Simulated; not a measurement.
## One crystal, many levels of theory: SnSe2 (1T monolayer)

Aim: the gap of SnSe2 (1T monolayer) at several levels of theory on one structure, with the time that each takes.

Main program and level: unnamed code; density functionals, hybrids and G0W0, plane waves, PAW.

### Step 1. The structure

The cell holds 3 atoms: 1 Sn and 2 Se. Its edges and angles: a = 3.773 Å, b = 3.773 Å, c = 29.600 Å, α = 90.0°, β = 90.0°, γ = 120.0°. Vacuum lies along c.

The structure was relaxed with PBEsol-D3(BJ). The runs that relaxed it are not among those shown. The Coulomb interaction is cut off across the vacuum.

The logs state that the PAW files were generated under PBE.

### Step 2. PBEsol on the 6×6×1 mesh

Levels along a band path and on the mesh show where this functional puts the band edges.

This step: DFT, PBEsol, plane waves, PAW; PAW set soft_1.

input.yaml reads:

```yaml
crystal:
  lattice:
    - [3.7734635746, 0.0, 0.0]
    - [-1.8867317873, 3.2679153158, 0.0]
    - [0.0, 0.0, 29.6]
  atoms:
    - { symbol: Sn, position: [0.0, 0.0, 0.5] }
    - { symbol: Se, position: [0.3333333333, 0.6666666667, 0.5537491914] }
    - { symbol: Se, position: [0.6666666667, 0.3333333333, 0.4462508086] }
  periodic: [true, true, false]
kpoints:
  mp_grid: { grid: [6, 6, 1] }
  band_path:
    path:
      - [0, 0, 0]
      - [0.5, 0, 0]
      - [0.3333333333333, 0.3333333333333, 0]
      - [0, 0, 0]
    npoints: 10
hamiltonian:
  xc: pbesol
  pseudopotentials: { kind: paw, paw: { folder: soft_1 }, xc_functional: pbe }
scf:
  occupations: { method: fermi_dirac, width: 0.02 }
  n_extra_bands: 5
output:
  eigenvalues: true
  write_density: true
  write_potential: true
  elf: true
  volumetric_format: npy
```

On the command line:

```bash
$ dft run input.yaml --threads 8 --pin off --max-ram 17510MiB --backend cpu --events-out ev --progress --plain --runs-dir out
```

Numbers of over 12 decimals in the logs are rounded to 6 here.

The program printed:

```text
scf.n_extra_bands = 5 over 23 filled bands (N_el = 46.0): the run solves 28 bands
Engine: dft, aarch64-unknown-linux-gnu
Pseudopotentials: kind: paw
Pseudopotential: Sn, paw, valence charge 14, recommended cutoff 420 eV (normal), soft_1/Sn.paw
Pseudopotential: Se, paw, valence charge 16, recommended cutoff 420 eV (normal), soft_1/Se.paw
Functional definition: PBEsol
  exchange = pbesol_x
  correlation = pbesol_c
Crystal: 3 atoms, lattice volume = 365.008 Å³
Basis set: ecut = 420 eV, 7167 PW (Γ)
Bands: 28, of which v1, the nominal top of the filled ones, is band 23 counted from 1 (22 counted from 0)
Symmetry: 12 space group operations
Space group: P-3m1 (ITA 164), of the structure as read, at distance tolerance 7.1e-5 Å
k-points: 7 of 36
Non-local potential: Sn, projectors of the file, l = 0: 2, l = 1: 2, l = 2: 2, l = 3: 1
Non-local potential: Se, projectors of the file, l = 0: 2, l = 1: 2, l = 2: 3, l = 3: 1
PAW form: soft (Blöchl's): semilocal exchange-correlation on the pseudo side does not see the compensation charge
PAW frozen core: Sn, regenerated for the run's functional, and the local potential with it (the file was generated under x = pbe(κ = 0.804, μ = 0.219515), c = pbe(β = 0.066725))
PAW frozen core: Se, regenerated for the run's functional, and the local potential with it (the file was generated under x = pbe(κ = 0.804, μ = 0.219515), c = pbe(β = 0.066725))
PAW one-centre angular grid: Sn, 590 points (default); XC on 64 Gauss nodes
PAW one-centre angular grid: Se, 590 points (default); XC on 64 Gauss nodes
Initial density: superposition of atomic densities (neutral atoms: chi_scale 0, normalization atom)
Initial wavefunctions: pseudopotential atomic-orbital guess
Functional: x = pbesol(κ = 0.804, μ = 0.123457), c = pbesol(β = 0.046)
iter 1 solved again at ethr=2.06e-3 eV; its pass at ethr=3.10e-3 eV (dr2=9.46e-1 eV) is discarded
SCF iter   1: F=—  HF=-16799.521709 eV  |F-HF|=—  |Δ(HF+E_count)|=         —  Δρ=1.35e-2  dr2=9.36e-1  ethr=2.06e-3  ⟨swp⟩=1.1  Hψ=1571  notcnv=0
preconditioner: auto → Resta (q_TF=auto, 1.932 Å⁻¹)  ε∞=1.4  [insulator: Δε(μ)=1.062 eV  Ē_g=15.657 eV  σ=0.020 eV  W_gap=1.00  n_scr=24 (ndim 8)  ℏωp=9.9 eV  f_vac=0.764  D(μ)=0.00/eV (n_scr^D=0)  ε∞_Penn≈1.4  vacuum switching on, ρ_ref=1.8e-2 e/Å³]
SCF iter   2: F=—  HF=-16799.252546 eV  |F-HF|=—  |Δ(HF+E_count)|=   2.69e-1  Δρ=5.69e-3  dr2=1.25e-1  ethr=2.04e-3  ⟨swp⟩=4.3  Hψ=390  notcnv=0
SCF iter   3: F=—  HF=-16799.235878 eV  |F-HF|=—  |Δ(HF+E_count)|=   1.67e-2  Δρ=2.93e-3  dr2=3.10e-2  ethr=2.72e-4  ⟨swp⟩=3.4  Hψ=390  notcnv=0  defer=6
SCF iter   4: F=—  HF=-16799.231526 eV  |F-HF|=—  |Δ(HF+E_count)|=   4.35e-3  Δρ=8.27e-4  dr2=2.25e-3  ethr=6.73e-5  ⟨swp⟩=3.0  Hψ=307  notcnv=0  defer=6
SCF iter   5: F=—  HF=-16799.231456 eV  |F-HF|=—  |Δ(HF+E_count)|=   6.92e-5  Δρ=1.42e-4  dr2=4.10e-5  ethr=4.89e-6  ⟨swp⟩=3.0  Hψ=333  notcnv=0  defer=6
SCF iter   6: F=—  HF=-16799.231443 eV  |F-HF|=—  |Δ(HF+E_count)|=   1.37e-5  Δρ=4.58e-5  dr2=7.21e-6  ethr=8.92e-8  ⟨swp⟩=3.1  Hψ=420  notcnv=0  defer=6
SCF iter   7: F=—  HF=-16799.231442 eV  |F-HF|=—  |Δ(HF+E_count)|=   3.53e-7  Δρ=1.23e-5  dr2=2.72e-7  ethr=1.57e-8  ⟨swp⟩=3.0  Hψ=342  notcnv=0  defer=6
SCF iter   8: F=-16799.231443 eV  HF=-16799.231443 eV  |F-HF|=1.83e-8  |Δ(HF+E_count)|=   2.73e-7  Δρ=2.00e-6  dr2=7.70e-9  ethr=2.17e-10  ⟨swp⟩=12.0  Hψ=776  notcnv=0
SCF 1 converged in 8 iterations: F = -16799.231443 eV  dr2 = 7.70e-9
[...]
NSCF: frozen V_eff on 31 k-points
WARN: The output density's exchange-correlation potential varies sharply where the density is thin. Do not read a vacuum level from v_tot or v_xc, or from such a field of the output density. On a cell that repeats whose density bears no net charge and no dipole along the vacuum's axis use v_es (v_loc + v_h of the components); under efield.dipole_correction with no amplitude use v_es + v_field, which holds any externa [...]
SCF converged after 8 iterations
Free energy (F): -16799.231443 eV
Harris-Foulkes:  -16799.231443 eV  (|F-HF|=1.83e-8)
Internal energy: -16799.231443 eV  (E = F + TS)
E sigma→0 (E₀):  -16799.231443 eV
Fermi energy:    -5.551251 eV
--- Per-component energies (eV) ---
  E_band       = -1500.662733
  E_kinetic    = 390.982551
  E_local      = -96015.222852  (includes V_loc(G=0)·N_el)
  E_nonlocal   = -558.427169
  E_hartree    = 47823.914307
  E_xc         = -293.266165
  E_vxc        = -260.405936  (∫ρ·V_xc dr)
  E_paw        = -8470.758536  (= ΣΔE_a)
  E_vpaw       = -705.416681  (= ΣTr[D̂ρ^β])
  E_aug_tail   = -0.000481  (compensation charges beyond the density's cutoff)
  E_ewald      = 40321.245159
  E_core_change = 2.301743  (= ΣΔE_core)
  E_smearing   = -0.000000  (= −TS)
  E_closure    = 0.000000  (closes the sum)
  Σ components = -16799.231443   (vs F -16799.231443, Δ=0.00e0)
--- Band table (eV; the first three rows and the last of 7) ---
  k-point 0: bands = [... 19 lower, -6.3909, -6.3909, -5.9796, -5.9796, -4.2257, -2.8325, -1.2696, -1.2696, ... 1 higher]
  k-point 1: bands = [... 19 lower, -7.2801, -7.0882, -7.0074, -5.9280, -3.5782, -2.0587, -0.9297 (-0.9298°), -0.6963, ... 1 higher]
  k-point 2: bands = [... 19 lower, -8.3631, -7.9109, -6.7831, -6.1633, -4.6442, -1.7765, -0.6298, -0.1618, ... 1 higher]
  k-point 6: bands = [... 19 lower, -9.7811, -9.4107, -6.9066, -6.9066, -4.1227, -0.7468, -0.7468, 0.7409, ... 1 higher]
  ° read free of the cell's end (the report's vacuum.weakly_bound_levels)
```

It took 2.2 s on 8 threads of Arm Neoverse V1, shared host; peak memory 0.73 GiB.

Numbers from this step:

* filled bands: 23
* gap: 0.7202 eV
* valence top at: k = (0.100, 0.000, 0.000)
* conduction bottom at: M
* least direct gap: 1.108 eV
* cell height: 29.60 Å
* thickness between outer atoms: 3.182 Å
* ionisation potential (top face): 5.909 eV
* electron affinity (top face): 5.189 eV

Over mesh and path the gap is 0.720 eV, from k = (0.100, 0.000, 0.000) to k = (0.500, 0.000, 0.000). The least direct gap found is 1.108 eV, at k = (0.500, 0.000, 0.000). On the 6×6×1 mesh alone the same run gives 0.739 eV, so that mesh misses an edge of PBEsol: 0.739 − 0.720 = +0.019 eV. The program's warnings for this run: xc potential rough in thin density.

### Step 3. PBEsol+SOC on the 6×6×1 mesh

This run has two-component orbitals with spin-orbit coupling.

This step: DFT, PBEsol with spin-orbit coupling, plane waves, PAW; PAW set soft_1.

input.yaml reads:

```yaml
crystal:
  lattice:
    - [3.7734635746, 0.0, 0.0]
    - [-1.8867317873, 3.2679153158, 0.0]
    - [0.0, 0.0, 29.6]
  atoms:
    - { symbol: Sn, position: [0.0, 0.0, 0.5] }
    - { symbol: Se, position: [0.3333333333, 0.6666666667, 0.5537491914] }
    - { symbol: Se, position: [0.6666666667, 0.3333333333, 0.4462508086] }
  periodic: [true, true, false]
kpoints:
  mp_grid: { grid: [6, 6, 1] }
  band_path:
    path:
      - [0.0, 0.0, 0.0]
      - [0.5, 0.0, 0.0]
      - [0.3333333333, 0.3333333333, 0.0]
      - [0.1, 0.0, 0.0]
    npoints: 1
hamiltonian:
  xc: pbesol
  pseudopotentials: { kind: paw_fr, paw: { folder: soft_1 }, xc_functional: pbe }
scf:
  occupations: { method: fermi_dirac, width: 0.02 }
  n_extra_bands: 10
magnetization:
  noncollinear: true
  spin_orbit: true
output:
  eigenvalues: true
```

The program printed:

```text
[...]
non-collinear run that drives no moment, with spin-orbit: no starting moment large enough to seed its density (crystal.atoms[].spin), no starting occupations that ask for one, no magnetisation constraint and no magnetic field, so the semilocal B_xc is pinned to zero
Crystal: 3 atoms, lattice volume = 365.008 Å³
Basis set: ecut = 420 eV, 7167 PW (Γ)
Bands: 56, of which v1, the nominal top of the filled ones, is band 46 counted from 1 (45 counted from 0)
Symmetry: 12 space group operations + 12 with time reversal
[...]
k-points: 7 of 36
Projection manifold: j_resolved (fully-relativistic pseudo-atomic orbitals)
[...]
SCF iter   1: F=—  HF=-16801.922411 eV  |F-HF|=—  |Δ(HF+E_count)|=         —  Δρ=1.35e-2  dr2=9.24e-1  dr2_m=0.00e0 (ungated)  ethr=2.01e-3  |M|=0.00e0 ∫|m|=0.00e0 μB  |m|>n=0.0e0 m-floor=0.0e0 τ_xc=0.0e0  β_m=0.30  ⟨swp⟩=1.7  Hψ=1587  notcnv=0
[...]
Magnetization: |M| = 0.0000 μB,  M = (+0.0000, +0.0000, +0.0000) μB
Absolute magnetization: 0.0000 μB (∫|m|)
  site 0: m = (+0.0000, +0.0000, +0.0000) μB, |m| = 0.0000 μB  (R = 1.11 Å)
  site 1: m = (+0.0000, +0.0000, +0.0000) μB, |m| = 0.0000 μB  (R = 1.11 Å)
  site 2: m = (+0.0000, +0.0000, +0.0000) μB, |m| = 0.0000 μB  (R = 1.11 Å)
Free energy (F): -16801.640255 eV
[...]
Internal energy: -16801.640255 eV  (E = F + TS)
E sigma→0 (E₀):  -16801.640255 eV
Fermi energy:    -5.515798 eV
[...]
--- Band table (eV; the first three rows and the last of 7) ---
  k-point 0: bands = [... 42 lower, -6.1270, -6.1270, -5.8410, -5.8410, -4.2096, -4.2096, -2.8712, -2.8712, ... 6 higher]
  k-point 1: bands = [... 42 lower, -6.9575, -6.9575, -5.9174, -5.9174, -3.5743, -3.5743, -2.0910, -2.0910, ... 6 higher]
  k-point 2: bands = [... 42 lower, -6.8032, -6.8032, -6.1444, -6.1444, -4.6338, -4.6338, -1.7942, -1.7942, ... 6 higher]
  k-point 6: bands = [... 42 lower, -6.9403, -6.9403, -6.8698, -6.8698, -4.1165, -4.1165, -0.8382, -0.8382, ... 6 higher]
  ° read free of the cell's end (the report's vacuum.weakly_bound_levels)
[key lines of the parts left out:]
SCF converged after 8 iterations
```

Wall time 7.6 s (8 threads); peak memory 1.8 GiB.

This step gave:

```
gap                             : 0.6699 eV
valence top at                  : Γ
conduction bottom at            : M
least direct gap                : 1.099 eV
cell height                     : 29.60 Å
thickness between outer atoms   : 3.182 Å
ionisation potential (top face) : 5.841 eV
electron affinity (top face)    : 5.171 eV
```

Over mesh and listed points the gap is 0.670 eV, from k = Γ to k = (0.500, 0.000, 0.000). The least direct gap found is 1.099 eV, at k = (0.500, 0.000, 0.000). PBEsol+SOC against PBEsol: 0.670 − 0.720 = −0.050 eV. Mesh, set of files and cutoff are the same, but the valence top lies at another k point, so this need not be the shift of one pair of states. The spin-orbit run sees mesh and listed points alone, so its gap is an upper bound: the coupling can move an edge off these points, and the change over the zone, its sign included where it is small, is not known.

### Step 4. HSE06 on the 6×6×1 mesh

HSE06 mixes in a quarter of exact exchange at short range.

This step: DFT, HSE06, plane waves, PAW; PAW set soft_1.

input.yaml, the sections that differ from step 3:

```yaml
hamiltonian:
  xc: hse06
  pseudopotentials: { kind: paw, paw: { folder: soft_1 } }
scf:
  occupations: { method: fixed }
  n_extra_bands: 5
# crystal, kpoints, output: as in step 3
# magnetization: removed
```

The program printed:

```text
[...]
davidson cushion auto → on  (no smearing: the cushion is to keep the highest requested band from converging to the state above it; pin scf.eigensolver.cushion to override)
Crystal: 3 atoms, lattice volume = 365.008 Å³
Basis set: ecut = 420 eV, 7167 PW (Γ)
Bands: 28, of which v1, the nominal top of the filled ones, is band 23 counted from 1 (22 counted from 0)
[... 1 set-up line left out ...]
[...]
k-points: 7 of 36
[...]
k-point 0: bands = [... 19 lower, -6.9636, -6.9636, -6.4964, -6.4964, -3.9035, -2.4088, -0.8098, -0.8098, ... 1 higher]
  k-point 1: bands = [... 19 lower, -7.8977, -7.7109, -7.6057, -6.4405, -3.2595, -1.6508, -0.4931, -0.1851, ... 1 higher]
  k-point 2: bands = [... 19 lower, -9.0901, -8.6047, -7.3992, -6.6959, -4.3964, -1.3468, -0.2474, 0.3929, ... 1 higher]
  k-point 6: bands = [... 19 lower, -10.6180, -10.2242, -7.5122, -7.5122, -3.8360, -0.2814, -0.2814, 1.3286, ... 1 higher]
  the weakly bound empty levels are not read free of the cell's end (exact_exchange)
[key lines of the parts left out:]
Free energy (F): -16970.582735 eV
Fermi energy:    -6.440466 eV
```

It took 47 s on 8 threads; peak memory 5.3 GiB.

This step gave:

```
gap                             : 1.428 eV
valence top at                  : k = (0.100, 0.000, 0.000)
conduction bottom at            : M
least direct gap                : 1.850 eV
ionisation potential (top face) : 6.422 eV
electron affinity (top face)    : 4.993 eV
exact-exchange fraction         : 0.25
```

Over mesh and listed points the gap is 1.428 eV, from k = (0.100, 0.000, 0.000) to k = (0.500, 0.000, 0.000). The least direct gap found is 1.850 eV, at k = (0.500, 0.000, 0.000). On the 6×6×1 mesh alone the same run gives 1.447 eV, so that mesh misses an edge of HSE06: 1.447 − 1.428 = +0.019 eV. HSE06 against PBEsol: 1.428 − 0.720 = +0.708 eV, with the same mesh, files and cutoff, and both edges at the same k points.

### Step 5. G0W0@PBEsol, 6×6×1 mesh, 538 empty bands, screening to 75 eV, PAW set soft_1 files

G0W0 replaces the xc potential by a self-energy built once from the orbitals of the start. Levels are corrected in the window of bands that the input names, at points of the mesh.

This step: G0W0 on PBEsol, plane waves, PAW; PAW set soft_1.

input.yaml reads:

```yaml
crystal:
  lattice:
    - [3.7734635746, 0.0, 0.0]
    - [-1.8867317873, 3.2679153158, 0.0]
    - [0.0, 0.0, 29.6]
  atoms:
    - { symbol: Sn, position: [0.0, 0.0, 0.5] }
    - { symbol: Se, position: [0.3333333333, 0.6666666667, 0.5537491914] }
    - { symbol: Se, position: [0.6666666667, 0.3333333333, 0.4462508086] }
  periodic: [true, true, false]
kpoints:
  mp_grid: { grid: [6, 6, 1] }
hamiltonian:
  xc: pbesol
  pseudopotentials: { kind: paw, paw: { folder: soft_1 }, xc_functional: pbe }
scf:
  occupations: { method: fixed }
  convergence: { dr2_threshold: 1.0e-10 }
gw:
  n_empty_bands: 538
  ecut_chi: 75.0
  qp_bands: [v2, c2]
  qp_kpoints: band_edges
  screening: { model: contour_deformation }
```

The program printed:

```text
[...]
Crystal: 3 atoms, lattice volume = 365.008 Å³
Basis set: ecut = 420 eV, 7167 PW (Γ)
Bands: 28, of which v1, the nominal top of the filled ones, is band 23 counted from 1 (22 counted from 0)
[... 1 set-up line left out ...]
[...]
k-points: 7 of 36
[...]
1    25     -2.0587    -7.8939    -3.6849   -12.1722  0.7689    -1.4527    -1.4654  root
[...]
6    22     -6.9066   -16.8874     1.9831   -14.3898  0.6953    -7.4320    -7.4211  root
     6    23     -6.9066   -16.8874     1.9831   -14.3898  0.6953    -7.4320    -7.4211  root
     6    24     -4.1227   -11.0006    -3.1065   -14.7254  0.7325    -3.4905    -3.5044  root
     6    25     -0.7469    -7.9368    -4.0030   -12.5443  0.7465    -0.1240    -0.1424  root
[key lines of the parts left out:]
SCF converged after 10 iterations
Free energy (F): -16799.231443 eV
Fermi energy:    -5.927995 eV
```

Wall time 2.4 min (8 threads); peak memory 5.7 GiB.

This step gave:

```
bands summed                                    : 561
plane waves in the screening matrix             : 551
G0W0 gap over the corrected points              : 1.715 eV
k of the valence top                            : 0, 0.1667, 0
k of the conduction bottom                      : 0, -0.5, 0
starting gap on the mesh                        : 0.7391 eV
Z at the valence top                            : 0.7190
Z at the conduction bottom                      : 0.7460
least direct G0W0 gap over the corrected points : 2.113 eV
```

Over 6 of 7 irreducible mesh points the G0W0 gap is 1.715 eV, from k = (0.000, 0.167, 0.000) to k = (0.000, -0.500, 0.000). The PBEsol gap of this run on the mesh is 0.739 eV. The two states that bound the G0W0 gap lie that far apart at the start, so the correction of the gap is 1.715 − 0.739 = +0.976 eV.

### Step 6. All levels together

Each gap is the least one over the points named; times are wall times on shared hosts, not benchmarks. A G0W0 time includes the run's own self-consistent start. Runs with listed points see these and the mesh alone, so an edge that moves elsewhere is missed. Rows marked * are further runs, not shown as steps, whose inputs differ from the G0W0 step on the same start in the columns given; solver thresholds can differ too. Symmetry makes (0.500, 0.000, 0.000) and (0.000, -0.500, 0.000) one point.

| level | mesh | files, cutoff | bands summed, screening | points | gap (eV) | valence top | conduction bottom | least direct gap (eV) | time |
| --- | --- | --- | --- | --- | --- | --- | --- | --- | --- |
| PBEsol | 6×6×1 | soft_1 PAW, 420 eV | - | mesh and path | 0.720 | (0.100, 0.000, 0.000) | (0.500, 0.000, 0.000) | 1.108 | 2.2 s |
| PBEsol+SOC | 6×6×1 | soft_1 PAW, 420 eV | - | mesh and listed points | 0.670 | Γ | (0.500, 0.000, 0.000) | 1.099 | 7.6 s |
| HSE06 | 6×6×1 | soft_1 PAW, 420 eV | - | mesh and listed points | 1.428 | (0.100, 0.000, 0.000) | (0.500, 0.000, 0.000) | 1.850 | 47 s |
| G0W0@PBEsol* | 6×6×1 | soft_1 PAW, 420 eV | 240, 41 eV | 6 of 7 irreducible mesh points | 1.683 | (0.000, 0.167, 0.000) | (0.000, -0.500, 0.000) | 2.102 | 27 s |
| G0W0@PBEsol | 6×6×1 | soft_1 PAW, 420 eV | 561, 75 eV | 6 of 7 irreducible mesh points | 1.715 | (0.000, 0.167, 0.000) | (0.000, -0.500, 0.000) | 2.113 | 2.4 min |

### Step 7. Outcome

```
PBEsol, over mesh and path                                          : 0.720 eV
PBEsol+SOC, over mesh and listed points                             : 0.670 eV
HSE06, over mesh and listed points                                  : 1.428 eV
G0W0@PBEsol (561 bands, 6×6×1), over 6 of 7 irreducible mesh points : 1.715 eV
known limits                                                        : finite bands, screening cutoff and k mesh; no spin-orbit coupling in G0W0
```

The rows run from 0.670 eV (PBEsol+SOC) to 1.715 eV (G0W0@PBEsol (561 bands, 6×6×1)). They differ in bands and screening cutoff of G0W0 and the points over which the gap was sought as well as in level, so only pairs that share these are like for like. HSE06 against PBEsol: 1.428 − 0.720 = +0.708 eV, with the same mesh, files and cutoff, and both edges at the same k points. G0W0@PBEsol (561 bands, 6×6×1) moves the gap of its own start on the mesh by 1.715 − 0.739 = +0.976 eV, between the same two levels. Over mesh and path, PBEsol puts the valence top at k = (0.100, 0.000, 0.000), where no G0W0 correction was computed. The G0W0 gap over the whole zone is therefore not known from this run; at its settings it can only be equal to or under the 1.715 eV found, and no correction is carried over from another point. For the start itself the gap is 0.720 eV over mesh and path and 0.739 eV on the mesh of the G0W0 run. What spin-orbit coupling does to the G0W0 levels was not computed, so no sum with the G0W0 gap is formed. For G0W0@PBEsol: from 240 bands and 41 eV to 561 bands and 75 eV the gap moves by 1.715 − 1.683 = +0.032 eV; bands and screening cutoff rise together, so their parts are not told apart. Two runs can't test a law of convergence, so the limit is not known. The G0W0 runs are scalar-relativistic. No pair of G0W0 runs that differ in the mesh alone is shown (6×6×1 is a supercell whose nearest images lie 23 Å apart), so the error from the mesh is not known here. G0W0 is shown with one set of atomic data (soft_1 PAW), so the error from the files is not known here.

[Paths, hosts, dates, memory and timing lines, banners, echoed tables and standing remarks are left out of the program output.]

[Logs are printed without paths, hosts, clocks, repeated set-up lines and the standing remarks that a program may print on its own settings, such as how far it seeks lower states.]

[Runs of the session that timed out or met a known fault of the program may be left out.]

[Cells called generated may have been cut or substituted from an entry of the Crystallography Open Database or the Materials Project.]

[Hosts, paths, dates, database ids (printed as entryN), source tags and the programs' standing remarks are cut or masked in the printed files.]
